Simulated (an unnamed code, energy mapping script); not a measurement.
# VN in a distorted rock-salt structure: exchange couplings from total energies, part 2 of 2

How strongly do the moments of VN in a distorted rock-salt structure couple under LDA+U (0.64 eV)? The plan is to run several orders and fit a Heisenberg model.

LDA with U = 0.64 eV on V d, ortho-atomic projectors; plane waves, U on orthogonalised atomic orbitals unless named otherwise, collinear spin, no spin–orbit coupling.

So far. Step 4 (Order 1: parallel, cell A of 4 atoms): The run ends non-magnetic, not as typed: a moment turned or collapsed in the SCF or in the program's search for a lower state. Step 5 (Run 2 (parallel; cell B, 4 atoms)): The run ends non-magnetic, not as typed: a moment turned or collapsed in the SCF or in the program's search for a lower state.

## (6) Run 3 (parallel; cell C, 4 atoms)

A new cell needs its own zero of energy.

This run holds the same structure in another cell (b 3.015 → 2.971 Å, c 5.146 → 5.248 Å, α 106.5 → 73.6°, β 90.0 → 73.6°, γ 119.5 → 60.0°).

input.yaml reads:

```yaml
crystal:
  lattice:
    - [0.0, 2.10102901, -2.10102901]
    - [-2.10102901, 2.10102901, 0.0]
    - [2.163113832, 4.264142842, 2.163113832]
  atoms:
    - { symbol: V, position: [0.0, 0.0, 0.0], spin: 2.0 }
    - { symbol: V, position: [0.5, 0.5, 0.5], spin: 2.0 }
    - { symbol: "N", position: [0.75, 0.75, 0.75] }
    - { symbol: "N", position: [0.25, 0.25, 0.25] }
magnetization:
  spin_polarized: true
kpoints:
  mp_grid: { grid: [15, 15, 15] }
hamiltonian:
  xc: lda
  hubbard:
    sites:
      - { species: V, l: d, u_eff: 0.64 }
      - { site: 0, l: d, u_eff: 0.64, starting_ns: [{ spin: up, occupation_matrix: v1_major }, { spin: down, occupation_matrix: v1_minor }] }
      - { site: 1, l: d, u_eff: 0.64, starting_ns: [{ spin: up, occupation_matrix: v1_major }, { spin: down, occupation_matrix: v1_minor }] }
    projectors: ortho-atomic
    occupation_matrices:
      v1_major:
        matrix:
          - [0.311, 0.001, 0.001, 0.0, 0.002]
          - [0.001, 0.413, -0.001, 0.001, 0.001]
          - [0.001, -0.001, 0.413, -0.001, 0.001]
          - [0.0, 0.001, -0.001, 0.311, 0.0]
          - [0.002, 0.001, 0.001, 0.0, 0.413]
      v1_minor:
        matrix:
          - [0.311, 0.001, 0.001, 0.0, 0.002]
          - [0.001, 0.413, -0.001, 0.001, 0.001]
          - [0.001, -0.001, 0.413, -0.001, 0.001]
          - [0.0, 0.001, -0.001, 0.311, 0.0]
          - [0.002, 0.001, 0.001, 0.0, 0.413]
scf:
  occupations: { method: fermi_dirac, width: 0.05 }
output:
  eigenvalues: true
```

The run is started by

```
> dft run input.yaml --threads 4 --pin off --max-ram 8192MiB --backend cpu --events-out ev --progress --plain --runs-dir out
```

Numbers of over 12 decimals in the logs are rounded to 6 here.

The program printed:

```text
[...]
Crystal: 4 atoms, lattice volume = 37.921 Å³
Basis set: ecut = 420 eV, 713 PW (Γ)
Bands: 24, of which v1, the nominal top of the filled ones, is band 18 counted from 1 (17 counted from 0)
Symmetry: 8 space group operations
k-points: 904 of 3375
[...]
Starting moments: Σ|m| = 4 μB on 2 of 4 sites
[...]
k-point 1 ↑: bands = [... 14 lower, 14.3300, 14.3300, 15.1048, 15.1900, 15.1900, 16.1796, 16.1796, 16.8868, ... 2 higher]
  k-point 2 ↑: bands = [... 14 lower, 14.0066, 14.0066, 15.2794, 15.2794, 15.3524, 16.5016, 16.5016, 16.8248, ... 2 higher]
  k-point 903 ↓: bands = [... 14 lower, 12.4035, 12.8081, 13.7251, 16.8949, 16.9847, 17.1190, 17.4847, 17.5273, ... 2 higher]
Occupation matrices written to <dir>
[key lines of the parts left out:]
SCF converged after 21 iterations
Magnetization: 0.0000 μB (18.0000 up, 18.0000 down)
Free energy (F): -6471.454930 eV
Fermi energy:    16.436699 eV
```

It took 59 s on 4 threads of Arm Neoverse V1, shared host; peak memory 1.6 GiB.

The run ends non-magnetic, not as typed: a moment turned or collapsed in the SCF or in the program's search for a lower state.

## (7) Order 4: parallel, cell D of 6 atoms

A new cell needs its own zero of energy.

input.yaml, as its differences from that of step 6:

```diff
@@ -2,10 +2,12 @@
   lattice:
-    - [0.0, 2.10102901, -2.10102901]
-    - [-2.10102901, 2.10102901, 0.0]
-    - [2.163113832, 4.264142842, 2.163113832]
+    - [2.10102901, -2.10102901, 0.0]
+    - [-2.132071421, -0.031042411, -2.132071421]
+    - [4.233100431, 4.233100431, -4.171015609]
   atoms:
+    - { symbol: V, position: [0.333333333, 0.666666667, 0.666666667], spin: 2.0 }
+    - { symbol: V, position: [0.666666667, 0.333333333, 0.333333333], spin: 2.0 }
     - { symbol: V, position: [0.0, 0.0, 0.0], spin: 2.0 }
-    - { symbol: V, position: [0.5, 0.5, 0.5], spin: 2.0 }
-    - { symbol: "N", position: [0.75, 0.75, 0.75] }
-    - { symbol: "N", position: [0.25, 0.25, 0.25] }
+    - { symbol: "N", position: [0.666666667, 0.333333333, 0.833333333] }
+    - { symbol: "N", position: [0.0, 0.0, 0.5] }
+    - { symbol: "N", position: [0.333333333, 0.666666667, 0.166666667] }
 magnetization:
@@ -13,3 +15,3 @@
 kpoints:
-  mp_grid: { grid: [15, 15, 15] }
+  mp_grid: { grid: [15, 15, 6] }
 hamiltonian:
@@ -21,2 +23,3 @@
       - { site: 1, l: d, u_eff: 0.64, starting_ns: [{ spin: up, occupation_matrix: v1_major }, { spin: down, occupation_matrix: v1_minor }] }
+      - { site: 2, l: d, u_eff: 0.64, starting_ns: [{ spin: up, occupation_matrix: v1_major }, { spin: down, occupation_matrix: v1_minor }] }
     projectors: ortho-atomic
```

The program printed:

```text
[...]
Crystal: 6 atoms, lattice volume = 56.881 Å³
Basis set: ecut = 420 eV, 1073 PW (Γ)
Bands: 36, of which v1, the nominal top of the filled ones, is band 27 counted from 1 (26 counted from 0)
Symmetry: 12 space group operations
[...]
k-points: 368 of 1350
[...]
Starting moments: Σ|m| = 6 μB on 3 of 6 sites
[...]
k-point 1 ↑: bands = [... 23 lower, 14.1271, 15.0792, 15.2268, 15.3998, 16.0773, 16.2115, 16.3832, 16.4009, ... 5 higher]
  k-point 2 ↑: bands = [... 23 lower, 13.5047, 15.2563, 15.3880, 15.7321, 15.7669, 15.8960, 16.2941, 16.8216, ... 5 higher]
  k-point 367 ↓: bands = [... 23 lower, 12.0640, 14.9660, 16.1379, 16.1888, 16.9148, 16.9199, 17.3081, 17.4122, ... 5 higher]
Occupation matrices written to <dir>
[key lines of the parts left out:]
SCF converged after 22 iterations
Magnetization: 0.0000 μB (27.0000 up, 27.0000 down)
Free energy (F): -9707.183878 eV
Fermi energy:    16.438362 eV
```

Wall time 56 s (4 threads); peak memory 1.4 GiB; 3.6 min of CPU time.

The run ends non-magnetic, not as typed: a moment turned or collapsed in the SCF or in the program's search for a lower state.

## (8) Mapping onto a Heisenberg model

Each energy difference is a sum of couplings weighted by the pairs that the order reverses. A few near shells are fitted to the differences by least squares. Energies are those extrapolated to zero occupation width, not the free energies F.

Energies from the parallel order of the same cell:

| order | atoms | energy (meV a magnetic atom) | moments (μB) | moments kept as typed |
| --- | --- | --- | --- | --- |
| parallel in cell A (typed; ended non-magnetic) | 4 | - | 0.00 | no |
| parallel in cell B (typed; ended non-magnetic) | 4 | - | 0.00 | no |
| parallel in cell C (typed; ended non-magnetic) | 4 | - | 0.00 | no |
| parallel in cell D (typed; ended non-magnetic) | 6 | - | 0.00 | no |

No pair of orders in one cell converged with its signs kept, so no coupling can be fitted.

## (9) What came out

```json
{
  "couplings": "not obtained"
}
```

In words: Only parallel starts were run, since none kept its moments as typed; they end non-magnetic.

45 further runs of the session are left out of this account and of its counts and ranges: runs hit by known faults of a program or its files, repeats, responses too ill-conditioned to give a U, cells squeezed past sense, harmless faults, or fits whose shells could not be counted again from the structure.

[Logs and program files are shortened in this print: banners, set-up blocks, solver, clock and traceback lines can be left out without a mark of their own.]

[Logs are printed without paths, hosts, clocks, repeated set-up lines and the standing remarks that a program may print on its own settings, such as how far it seeks lower states.]

[Hosts, paths, dates, database ids (printed as entryN), source tags and the programs' standing remarks are cut or masked in the printed files.]

[Where a cell is said to come from a database of computed structures, the database is the Materials Project.]
